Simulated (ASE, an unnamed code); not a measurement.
# A ladder of settings on random fluorite-type (Ti, Ce, Zr, Sn, Hf)O2 solid solution (96 atoms), part 2 of 2

Aim: see how far forces, energy, pressure and gap of random fluorite-type (Ti, Ce, Zr, Sn, Hf)O2 solid solution (96 atoms) move when the settings change, and what each change costs. A setting counts as converged where the r.m.s. difference of forces stays under 1 % of the r.m.s. force.

unnamed code; Kohn-Sham DFT, PBE, PAW (set soft_2), plane waves.

The cell: 6 Ce, 64 O, 6 Hf, 8 Ti, 6 Sn and 6 Zr. The host structure and its lattice constant were typed by rule, without a check against the phase diagram. The main run has no spin polarisation. Only the Γ point is sampled in the main run, in a cell whose shortest periodic width is 10 Å. The levels lack spin–orbit coupling.

So far. Step 7 (Dispersion D3(BJ)+ATM): Forces differ from the reference by 1.9 meV/Å r.m.s., 0.22 % of their size; the pressure by -3.3 GPa. Step 8 (Cutoff 500 eV): Forces differ from the reference by 1.2 meV/Å r.m.s., 0.13 % of their size, well within a tolerance of 1 %; the energy by -4.7 meV/atom and the pressure by -0.033 GPa.

**10. The reference in detail (continued)**

Electrostatic potential energy in the ac plane at fractional y = 0.001, with atoms of Ce and Ti and Hf and Sn and Zr within 0.2 Å of it. With pseudopotentials it is smooth inside the atoms' cores, unlike the true potential.

Ten even steps from '_' (-41 eV) to '@' (17 eV), each cell a mean:
```
__..==##@@@@@@@@@@@@@@%%==______::**%%@@@@@@@@@@@@%%++::__
--==##%%@@@@@@@@@@@@@@@@##==::--**%%@@@@@@@@@@@@@@@@##++--
##%%@@@@@@@@@@@@@@@@@@@@@@%%##%%%%@@@@@@@@@@@@@@@@@@@@%%##
@@@@@@@@@@%%##**##%%@@@@@@@@@@@@@@@@@@%%##****##%%@@@@@@@@
@@@@@@@@%%**##%%##**%%@@@@@@@@@@@@@@%%##--....--##%%@@@@@@
@@@@@@@@##**@@@@@@**##@@@@@@@@@@@@@@%%++________++%%@@@@@@
@@@@@@@@##**@@@@@@**##@@@@@@@@@@@@@@%%++..______++%%@@@@@@
@@@@@@@@%%##******##%%@@@@@@@@@@@@@@@@##++::::++##@@@@@@@@
%%@@@@@@@@@@%%%%%%@@@@@@@@@@@@@@@@@@@@@@%%####%%@@@@@@@@@@
**##%%@@@@@@@@@@@@@@@@@@%%##**##%%@@@@@@@@@@@@@@@@@@@@##**
::--**%%@@@@@@@@@@@@@@@@##==----++%%@@@@@@@@@@@@@@@@##==::
--::==##@@@@@@@@@@@@@@%%++::::::--##@@@@@@@@@@@@@@%%**::::
::::++%%@@@@@@@@@@@@@@%%++--::::==##@@@@@@@@@@@@@@%%**--::
--++##%%@@@@@@@@@@@@@@@@%%++==++**%%@@@@@@@@@@@@@@@@%%**==
##%%@@@@@@@@@@@@@@@@@@@@@@%%%%%%@@@@@@@@@@@@@@@@@@@@@@%%%%
@@@@@@@@@@%%##**##%%@@@@@@@@@@@@@@@@@@%%##****##@@@@@@@@@@
@@@@@@@@%%**--::--**%%@@@@@@@@@@@@@@%%##**%%%%**##@@@@@@@@
@@@@@@@@##==::::::==##@@@@@@@@@@@@@@%%**%%@@@@%%**%%@@@@@@
@@@@@@@@%%++::::::++%%@@@@@@@@@@@@@@%%**%%@@@@##**%%@@@@@@
@@@@@@@@@@##++==++##@@@@@@@@@@@@@@@@@@##**##****%%@@@@@@@@
%%@@@@@@@@@@%%%%%%@@@@@@@@@@@@@@@@@@@@@@%%####%%@@@@@@@@%%
++**%%@@@@@@@@@@@@@@@@@@%%##****##@@@@@@@@@@@@@@@@@@%%##++
..::++%%@@@@@@@@@@@@@@%%**::__..==##@@@@@@@@@@@@@@%%**--..
____--##@@@@@@@@@@@@@@##--______..**%%@@@@@@@@@@@@%%++..__
```
Columns run along a (10.2 Å; values clipped at the 3rd and 97th percentile), rows up along c (10.2 Å). Atoms in or near the plane, at fractional coordinates: Ce at (0.00, 0.00), Ti at (0.25, 0.25), Hf at (0.00, 0.50), Sn at (0.25, 0.75), Zr at (0.50, 0.00), Sn at (0.75, 0.25), Ti at (0.50, 0.50), Zr at (0.75, 0.75).

Valence density in the ac plane at fractional y = 0.001, with atoms of Ce and Ti and Hf and Sn and Zr within 0.2 Å of it. It is the smooth field of the valence electrons, not physical close to the nuclei.

Values in e/Å³, 13 rows by 16 columns, each cell a mean:
```
 1  1  0  0  0  0  0  2  3  1  0  0  0  0  1  2
 0  0  0  0  0  0  0  0  0  0  0  0  0  0  0  0
 0  0  0  3  5  1  0  0  0  0  0  2  3  1  0  0
 0  0  0  5  8  1  0  0  0  0  0  3  3  1  0  0
 0  0  0  0  0  0  0  0  0  0  0  0  1  0  0  0
 6  1  0  0  0  0  0  2  2  0  0  0  0  0  0  4
20  2  0  0  0  0  0  5  7  1  0  0  0  0  1 14
 2  0  0  0  0  0  0  1  1  0  0  0  0  0  0  2
 0  0  0  1  1  0  0  0  0  0  0  1  1  0  0  0
 0  0  0  5  7  1  0  0  0  0  0  7  9  1  0  0
 0  0  0  2  2  0  0  0  0  0  0  2  3  0  0  0
 1  0  0  0  0  0  0  0  0  0  0  0  0  0  0  1
 1  1  0  0  0  0  0  3  3  1  0  0  0  0  1  1
```
Columns run along a (10.2 Å), rows up along c (10.2 Å). Atoms in or near the plane, at fractional coordinates: Ce at (0.00, 0.00), Ti at (0.25, 0.25), Hf at (0.00, 0.50), Sn at (0.25, 0.75), Zr at (0.50, 0.00), Sn at (0.75, 0.25), Ti at (0.50, 0.50), Zr at (0.75, 0.75).

Mean Löwdin charges: Ce +0.67, Hf +1.49, O -0.64, Sn +1.66, Ti +1.48, Zr +1.51 e (they miss 0.35 % of the electrons, so they add up to more than the cell's charge). The charge on O changes by +0.087 e for each Ce neighbour that takes the place of another kind, on average.

**11. Local order**

These statistics describe the geometry on which the runs were made.

Density 7.21 g/cm³, 10.99 Å³ an atom.

g(r), total and by pair (bins of 0.2 Å):

```tsv
r (Å)	total	O-O	O-Ti	O-Ce	O-Hf	O-Sn	O-Zr
2.10	2.10	0.00	4.87	4.40	4.66	4.85	4.88
2.30	2.69	0.00	5.95	6.35	6.15	5.90	5.95
2.50	2.58	5.80	0.00	0.00	0.00	0.00	0.00
2.70	0.12	0.27	0.00	0.00	0.00	0.00	0.00
2.90	0.00	0.00	0.00	0.00	0.00	0.00	0.00
3.10	0.00	0.00	0.00	0.00	0.00	0.00	0.00
3.30	0.00	0.00	0.00	0.00	0.00	0.00	0.00
3.50	2.16	3.14	0.00	0.00	0.00	0.00	0.00
3.70	1.90	2.94	0.00	0.00	0.00	0.00	0.00
3.90	0.00	0.00	0.00	0.00	0.00	0.00	0.00
4.10	1.00	0.00	2.50	1.57	2.44	1.89	2.76
4.30	3.42	1.11	6.35	7.25	6.40	6.95	6.12
4.50	0.70	1.58	0.00	0.00	0.00	0.00	0.00
4.70	0.00	0.00	0.00	0.00	0.00	0.00	0.00
4.90	0.00	0.01	0.00	0.00	0.00	0.00	0.00
5.10	1.01	1.51	0.00	0.00	0.00	0.00	0.00
5.30	0.00	0.00	0.00	0.00	0.00	0.00	0.00
5.50	2.21	0.00	5.02	4.98	5.04	5.09	4.74
5.70	2.23	4.86	0.10	0.14	0.07	0.03	0.38
5.90	0.00	0.00	0.00	0.00	0.00	0.00	0.00
6.10	0.32	0.51	0.00	0.00	0.00	0.00	0.00
6.30	2.38	3.55	0.00	0.00	0.00	0.00	0.00
6.50	0.69	0.00	1.69	1.62	1.42	1.65	1.36
6.70	1.44	0.00	3.11	3.19	3.38	3.15	3.43
6.90	0.00	0.00	0.00	0.00	0.00	0.00	0.00
7.10	0.53	0.79	0.00	0.00	0.00	0.00	0.00
7.30	0.48	0.73	0.00	0.00	0.00	0.00	0.00
7.50	2.66	0.45	5.54	5.55	5.52	5.55	5.42
```

Bonds by pair of elements; cutoffs follow the first minimum of g(r), held within bounds set by covalent radii, and pairs that aren't listed don't count as bonded:

```tsv
pair A-B	cutoff (Å)	bonds	mean length (Å)	spread (Å)	shortest (Å)	B about A	A about B
O-Ti	2.62	64	2.20	0.028	2.12	1	8
O-Ce	2.62	48	2.21	0.03	2.15	0.75	8
O-Hf	2.62	48	2.20	0.03	2.13	0.75	8
O-Sn	2.68	48	2.21	0.03	2.15	0.75	8
O-Zr	2.62	48	2.20	0.031	2.14	0.75	8
```

How many atoms have how many bonded neighbours:

```tsv
element	mean	4	8
Ce	8	0	6
Hf	8	0	6
O	4	64	0
Sn	8	0	6
Ti	8	0	8
Zr	8	0	6
```

First main peaks of g(r), for some of the pairs, lie near 2.55 Å (O-O), 2.20 Å (O-Ti), 2.21 Å (O-Ce), 2.20 Å (O-Hf), 2.21 Å (O-Sn) and 2.20 Å (O-Zr). By these cutoffs all Ce atoms have 8, all Hf atoms have 8, all O atoms have 4 and all Sn atoms have 8 bonded neighbours.

The surroundings of Ce58, one of the 6 Ce atoms, nearest first, numbered as they follow in the input and with coordinates relative to it.

```tsv
atom	x	y	z	distance (Å)	bonds	Löwdin charge (e)	Fx	Fy	Fz (eV/Å)
Ce58	0.00	0.00	0.00	0.00	8	0.66	-0.17	0.51	-0.53
O50	-1.27	-1.24	1.24	2.17	4	-0.52	-0.10	-2.49	0.30
O68	1.27	-1.25	-1.25	2.17	4	-0.41	-0.84	-1.07	-1.26
O54	1.25	-1.26	1.26	2.18	4	-0.53	0.20	0.09	2.60
O57	-1.27	1.28	1.24	2.19	4	-0.43	-0.69	1.18	-0.36
O72	-1.26	-1.27	-1.29	2.21	4	-0.59	-1.17	-0.80	-1.02
O65	-1.28	1.27	-1.28	2.21	4	-0.50	-2.05	0.07	-0.18
O59	1.31	1.30	1.28	2.24	4	-0.55	1.68	-0.36	0.15
O63	1.28	1.34	-1.27	2.24	4	-0.46	1.02	0.39	1.32
Ce1	2.52	-2.52	0.00	3.57	8	0.66	1.36	-0.69	-0.55
Zr49	-2.54	-2.53	-0.01	3.59	8	1.51	-0.25	-0.60	0.02
Hf4	2.52	0.01	2.55	3.59	8	1.49	0.65	-0.34	0.22
Ce91	0.02	2.56	-2.51	3.59	8	0.66	-0.45	0.15	-1.79
```

The column of bonds counts only the pairs O-Ti within 2.62 Å, O-Ce within 2.62 Å, O-Hf within 2.62 Å, O-Sn within 2.68 Å, O-Zr within 2.62 Å; other neighbours, such as metal atoms beside each other in a compound, aren't counted, and periodic images can show an atom twice.

**12. What came out**

```yaml
free_energy_per_atom: -2619.2012 eV/atom
density: 7.206 g/cm³
pressure: 7.14 GPa
r_m_s_force_component: 0.8702 eV/Å
spacing_of_highest_filled_and_lowest_empty_level: 1.333 eV
wall_time_of_the_7_dft_runs: 10 min
```

In words: Tightening the reference moves its forces by 0.13 % with a cutoff of 500 eV, 2.5 % with the k-mesh 2×2×2 and 0.0013 % with the preset high at the same cutoff, so it isn't converged in k-sampling. Of the other numerical variants, cutoff 250 eV (14 %) lies over 1 %. Among the changes of functional, dispersion, potentials or spin set against this reference, functional r2SCAN (500 eV) moves the forces most, by 81 meV/Å r.m.s. (9.3 %).

Between filled and empty levels lie 1.33 eV (at Γ alone); a semilocal functional tends to put such gaps too low. With the cutoffs above, all Ce atoms have 8, all Hf atoms have 8, all O atoms have 4 and all Sn atoms have 8 bonded neighbours.

Caveats: The geometry was built by rule, was displaced at random and isn't relaxed at this level: its force components are 0.87 eV/Å r.m.s. The pressure of 7.1 GPa belongs to a cell and atoms that aren't relaxed at this level.

Wall times in the study that this comes from, which may hold more runs than are used here (Ce3Hf3Zr3Ti4Sn3O32, 96 atoms), on shared hosts:

| program | run | level | k-mesh | cutoff | hardware | runs | wall time |
| --- | --- | --- | --- | --- | --- | --- | --- |
| ASE | building the cell | – | – | – | 1 thread of Intel Xeon at 2.80GHz (Skylake/Cascade Lake) | 1 | 0.83 s |
| unnamed code | SCF and DOS | PBE | 1×1×1 | 420 eV | 4 threads of Arm Neoverse V2 | 2 | 35 to 41 s each |
| unnamed code | SCF and DOS (altered settings) | PBE | 1×1×1 | 250 eV | 4 threads of Arm Neoverse V2 | 1 | 20 s |
| unnamed code | SCF and DOS | PBE | 2×2×2 | 420 eV | 4 threads of Arm Neoverse V2 | 1 | 5.4 min |
| unnamed code | SCF and DOS | r2SCAN | 1×1×1 | 500 eV | 4 threads of Arm Neoverse V2 | 1 | 2.1 min |
| unnamed code | SCF and DOS | PBE+D3(BJ) | 1×1×1 | 420 eV | 4 threads of Arm Neoverse V2 | 1 | 33 s |
| unnamed code | SCF and DOS | PBE | 1×1×1 | 500 eV | 4 threads of Arm Neoverse V2 | 1 | 36 s |

[Logs are printed without paths, hosts, clocks, repeated set-up lines and the standing remarks that a program may print on its own settings, such as how far it seeks lower states.]

[Hosts, paths, dates, database ids (printed as entryN), source tags and the programs' standing remarks are cut or masked in the printed files.]
